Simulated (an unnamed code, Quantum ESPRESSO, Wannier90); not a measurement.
# Ballistic channels from Wannier functions: straight chain of alternating Bi and Sb, spacing 2.82 Å, part 2 of 5

How many channels does the wire offer, and does a small Wannier basis get them right? The wire: straight chain of alternating Bi and Sb, spacing 2.82 Å.

Quantum ESPRESSO 7.5 and Wannier90 3.1.0; plane-wave DFT, PBE, GBRV ultrasoft pseudopotentials; cross-check by the unnamed code with PAW datasets.

So far. Step 2 (Self-consistent run): The run needed 12 iterations to bring the estimated error under 1e-07 Ry.

## 4. Neighbour list from wannier90 -pp

Level of this step: maximally localised Wannier functions and ballistic conductance; plane-wave DFT, PBE, GBRV ultrasoft pseudopotentials (Wannier90).

The .win file sets projections and windows: states in the frozen window are kept exactly, the outer window gives room to disentangle.

The input, wan.win:

```
num_wann = 8
num_bands = 29
num_iter = 200
num_print_cycles = 20
conv_tol = 1e-8
conv_window = 5
guiding_centres = true
dis_num_iter = 1500
dis_conv_tol = 1e-8
dis_win_min = -13.0131
dis_win_max = 6.9869
dis_froz_max = -0.5131
search_shells = 120
fermi_energy = -2.0131

transport = true
transport_mode = bulk
one_dim_axis = z
dist_cutoff = 16.83
dist_cutoff_mode = one_dim
tran_win_min = -4.0
tran_win_max = 2.0
tran_energy_step = 0.02

bands_plot = true
bands_num_points = 96
begin kpoint_path
G 0.0 0.0 0.0 Z 0.0 0.0 0.5
end kpoint_path

begin projections
Bi:s;p
Sb:s;p
end projections

begin unit_cell_cart
ang
  8.0000000000 0.0000000000 0.0000000000
  0.0000000000 8.0000000000 0.0000000000
  0.0000000000 0.0000000000 5.6446000000
end unit_cell_cart

begin atoms_frac
  Bi 0.0000000000 0.0000000000 0.0000000000
  Sb 0.0000000000 0.0000000000 0.5000000000
end atoms_frac

mp_grid = 1 1 6
begin kpoints
  0.0 0.0 0.0000000000
  0.0 0.0 0.1666666667
  0.0 0.0 0.3333333333
  0.0 0.0 0.5000000000
  0.0 0.0 0.6666666667
  0.0 0.0 0.8333333333
end kpoints
```

On the command line:

```bash
> OMP_NUM_THREADS=1 wannier90.x -pp wan > wan.pp.log
```

Log:

```text
+---------------------------------------------------+
             |                                                   |
             |                   WANNIER90                       |
             |                                                   |
             +---------------------------------------------------+
             |                                                   |
             |        Welcome to the Maximally-Localized         |
             |        Generalized Wannier Functions code         |
             |                             |
             |                                                   |
             |                                                   |
             |  Wannier90 Developer Group:                       |
             |    Giovanni Pizzi    (EPFL)                       |
             |    Valerio Vitale    (Cambridge)                  |
             |    David Vanderbilt  (Rutgers University)         |
             |    Nicola Marzari    (EPFL)                       |
             |    Ivo Souza         (Universidad del Pais Vasco) |
             |    Arash A. Mostofi  (Imperial College London)    |
             |    Jonathan R. Yates (University of Oxford)       |
             |                                                   |
             |  For the full list of Wannier90 3.x authors,      |
             |  please check the code documentation and the      |
             |  README on the GitHub page of the code            |
             |                                                   |
             |                                                   |
             |  Please cite                                      |
             |                                                   |
             |  [ref] "Wannier90 as a community code:            |
             |        new features and applications",            |
             |        G. Pizzi et al., J. Phys. Cond. Matt. 32,  |
             |        165902 (2020).                             |
             |            |
             |                                                   |
             |  in any publications arising from the use of      |
             |  this code. For the method please cite            |
             |                                                   |
             |  [ref] "Maximally Localized Generalised Wannier   |
             |         Functions for Composite Energy Bands"     |
             |         N. Marzari and D. Vanderbilt              |
             |         Phys. Rev. B 56 12847 (1997)              |
             |                                                   |
             |  [ref] "Maximally Localized Wannier Functions     |
             |         for Entangled Energy Bands"               |
             |         I. Souza, N. Marzari and D. Vanderbilt    |
             |         Phys. Rev. B 65 035109 (2001)             |
             |                                                   |
             |                                                   |
             | Copyright (c) 1996-2020                           |
             |        The Wannier90 Developer Group and          |
             |        individual contributors                    |
             |                                                   |
             |      Release: 3.1.0        5th March    2020      |
             |                                                   |
             | This program is free software; you can            |
             | redistribute it and/or modify it under the terms  |
             | of the GNU General Public License as published by |
             | the Free Software Foundation; either version 2 of |
             | the License, or (at your option) any later version|
             |                                                   |
             | This program is distributed in the hope that it   |
             | will be useful, but WITHOUT ANY WARRANTY; without |
             | even the implied warranty of MERCHANTABILITY or   |
             | FITNESS FOR A PARTICULAR PURPOSE. See the GNU     |
             | General Public License for more details.          |
             |                                                   |
             | You should have received a copy of the GNU General|
             | Public License along with this program; if not,   |
             | write to the Free Software Foundation, Inc.,      |
             | 675 Mass Ave, Cambridge, MA 02139, USA.           |
             |                                                   |
             +---------------------------------------------------+
[date or host left out]
             +---------------------------------------------------+

 ******************************************************************************
 * -> Using CODATA 2006 constant values                                       *
 *    (                      *
 * -> Using Bohr value from CODATA                                            *
 ******************************************************************************

 Running in serial (with parallel executable)

                                    ------
                                    SYSTEM
                                    ------

                              Lattice Vectors (Ang)
                    a_1     8.000000   0.000000   0.000000
                    a_2     0.000000   8.000000   0.000000
                    a_3     0.000000   0.000000   5.644600

                   Unit Cell Volume:     361.25440  (Ang^3)

                        Reciprocal-Space Vectors (Ang^-1)
                    b_1     0.785398   0.000000   0.000000
                    b_2     0.000000   0.785398   0.000000
                    b_3     0.000000   0.000000   1.113132

 *----------------------------------------------------------------------------*
 |   Site       Fractional Coordinate          Cartesian Coordinate (Ang)     |
 +----------------------------------------------------------------------------+
 | Bi   1   0.00000   0.00000   0.00000   |    0.00000   0.00000   0.00000    |
 | Sb   1   0.00000   0.00000   0.50000   |    0.00000   0.00000   2.82230    |
 *----------------------------------------------------------------------------*
                                ------------
                                K-POINT GRID
                                ------------

             Grid size =  1 x  1 x  6      Total points =    6

 *---------------------------------- MAIN ------------------------------------*
 |  Number of Wannier Functions               :                 8             |
[...]
|  Write on-site energies <0n|H|0n> to file  :                 F             |
 |  Use guiding centre to control phases      :                 T             |
 |  Use phases for initial projections        :                 F             |
 |  Iterations before starting guiding centres:                 0             |
 |  Iterations between using guiding centres  :                 1             |
 *----------------------------------------------------------------------------*
 *------------------------------- DISENTANGLE --------------------------------*
 |  Using band disentanglement                :                 T             |
 |  Total number of iterations                :              1500             |
 |  Mixing ratio                              :             0.500             |
 |  Convergence tolerence                     :         1.000E-08             |
 |  Convergence window                        :                 3             |
 *----------------------------------------------------------------------------*
 *-------------------------------- PLOTTING ----------------------------------*
 |  Plotting interpolated bandstructure       :                 T             |
 |   Number of K-path sections                :                 1             |
 |   Divisions along first K-path section     :                96             |
 |   Output format                            :           gnuplot             |
 |   Output mode                              :               s-k             |
 *----------------------------------------------------------------------------*
 |   K-space path sections:                                                   |
 |    From: G       0.000  0.000  0.000     To: Z       0.000  0.000  0.500   |
 *----------------------------------------------------------------------------*
 *------------------------------- TRANSPORT ----------------------------------*
 |  Transport mode                            :              bulk             |
 |   Hamiltonian from external files          :                 F             |
 |   System extended in                       :                 z             |
 |   Centre of the unit cell to which WF are translated (fract. coords):      |
 |                                       0.000000,    0.000000,    0.000000   |
 |  Fermi energy (eV)                         :            -2.013             |
 *----------------------------------------------------------------------------*

 *---------------------------------- K-MESH ----------------------------------*
 +----------------------------------------------------------------------------+
 |                    Distance to Nearest-Neighbour Shells                    |
 |                    ------------------------------------                    |
 |          Shell             Distance (Ang^-1)          Multiplicity         |
 |          -----             -----------------          ------------         |
 |             1                   0.185522                      2            |
 |             2                   0.371044                      2            |
 |             3                   0.556566                      2            |
 |             4                   0.742088                      2            |
 |             5                   0.785398                      4            |
 |             6                   0.807012                      8            |
 |             7                   0.868633                      8            |
 |             8                   0.927610                      2            |
 |             9                   0.962609                      8            |
 |            10                   1.080530                      8            |
 |            11                   1.110721                      4            |
 |            12                   1.113132                      2            |
 |            13                   1.126108                      8            |
 |            14                   1.171057                      8            |
 |            15                   1.215447                      8            |
 |            16                   1.242363                      8            |
[...]
|           113                   2.996305                      8            |
 |           114                   2.998916                      8            |
 |           115                   3.016526                      8            |
 |           116                   3.035360                      8            |
 |           117                   3.042715                     16            |
 |           118                   3.070499                      8            |
 |           119                   3.100056                     16            |
 |           120                   3.115374                     16            |
 +----------------------------------------------------------------------------+
 | The b-vectors are chosen automatically                                     |
 | The following shells are used:   1,  5                                     |
 +----------------------------------------------------------------------------+
 |                        Shell   # Nearest-Neighbours                        |
 |                        -----   --------------------                        |
 |                          1               2                                 |
 |                          5               4                                 |
 +----------------------------------------------------------------------------+
 | Completeness relation is fully satisfied [Eq. (B1), PRB 56, 12847 (1997)]  |
 +----------------------------------------------------------------------------+
 |                  b_k Vectors (Ang^-1) and Weights (Ang^2)                  |
 |                  ----------------------------------------                  |
 |            No.         b_k(x)      b_k(y)      b_k(z)        w_b           |
 |            ---        --------------------------------     --------        |
 |             1         0.000000    0.000000    0.185522    14.527106        |
 |             2         0.000000    0.000000   -0.185522    14.527106        |
 |             3         0.785398    0.000000    0.000000     0.810569        |
 |             4         0.000000    0.785398    0.000000     0.810569        |
 |             5         0.000000   -0.785398    0.000000     0.810569        |
 |             6        -0.785398    0.000000    0.000000     0.810569        |
 +----------------------------------------------------------------------------+
 |                           b_k Directions (Ang^-1)                          |
 |                           -----------------------                          |
 |            No.           x           y           z                         |
 |            ---        --------------------------------                     |
 |             1         0.000000    0.000000    0.185522                     |
 |             2         0.785398    0.000000    0.000000                     |
 |             3         0.000000    0.785398    0.000000                     |
 +----------------------------------------------------------------------------+

 *============================================================================*

 Starting a new Wannier90 calculation ...

 Exiting... wan.nnkp written.
```

## 5. Overlaps and projections

pw2wannier90.x computes the overlaps between neighbouring k-points and the projections.

The input, wan.p2w.in:

```
&inputpp
  prefix = 'nscf'
  outdir = './out'
  seedname = 'wan'
  write_mmn = .true.
  write_amn = .true.
  write_unk = .false.
/
```

On the command line:

```bash
> OMP_NUM_THREADS=1 mpirun -n 2 pw2wannier90.x -in wan.p2w.in > wan.p2w.out
```

Log:

```text
[banner, memory and clock lines left out]
Program PW2WANNIER v.7.5 starts

          URL

     Reading nscf_save data

     ./out/nscf.save/

     IMPORTANT: XC functional enforced from input :
     Exchange-correlation= PBE
                           (   1   4   3   4   0   0   0)
     Any further DFT definition will be discarded
     Please, verify this is what you really want

     Check: negative core charge=   -0.000002

     negative rho (up, down):  3.802E-02 0.000E+00
     Reading collected, re-writing distributed wavefunctions

      Spin CASE ( default = unpolarized )

  Wannier mode is: standalone

  -----------------
  *** Reading nnkp
  -----------------

  Checking info from wannier.nnkp file

  - Real lattice is ok
  - Reciprocal lattice is ok
  - K-points are ok
  - Number of wannier functions is ok (  8)
  - All guiding functions are given

  Projections:
    0.000000    0.000000    0.000000  0  1  1    1.000000
    0.000000    0.000000    0.000000  1  1  1    1.000000
    0.000000    0.000000    0.000000  1  2  1    1.000000
    0.000000    0.000000    0.000000  1  3  1    1.000000
    0.000000    0.000000    0.352787  0  1  1    1.000000
    0.000000    0.000000    0.352787  1  1  1    1.000000
    0.000000    0.000000    0.352787  1  2  1    1.000000
    0.000000    0.000000    0.352787  1  3  1    1.000000

  Reading data about k-point neighbours

  All neighbours are found

  Opening pp-files

  *** Compute  A projections

  Number of local k points =        6
       1       2       3       4       5       6
  AMN calculated

  ---------------
  *** Compute  M
  ---------------

  Number of local k points =        6
       1       2       3       4       5       6
  MMN calculated

  *** Orbital terms are not computed

  *** SHC terms are not computed

  ----------------
  *** Write bands
  ----------------

  *** Plot info is not printed

  *** Parity info is not printed

  ------------
  *** Stop pp
  ------------

     Internal routines:
```

Hardware: 2 MPI ranks.

[end of part 2 of 5]

[Logs are printed without paths, hosts, clocks, repeated set-up lines and the standing remarks that a program may print on its own settings, such as how far it seeks lower states.]

[Hosts, paths, dates, database ids (printed as entryN), source tags and the programs' standing remarks are cut or masked in the printed files.]

[Maps of the electrostatic potential energy from the unnamed code leave out the sawtooth potential of an applied field or a dipole correction, so their vacuum need not be flat; planar profiles and work functions include it.]
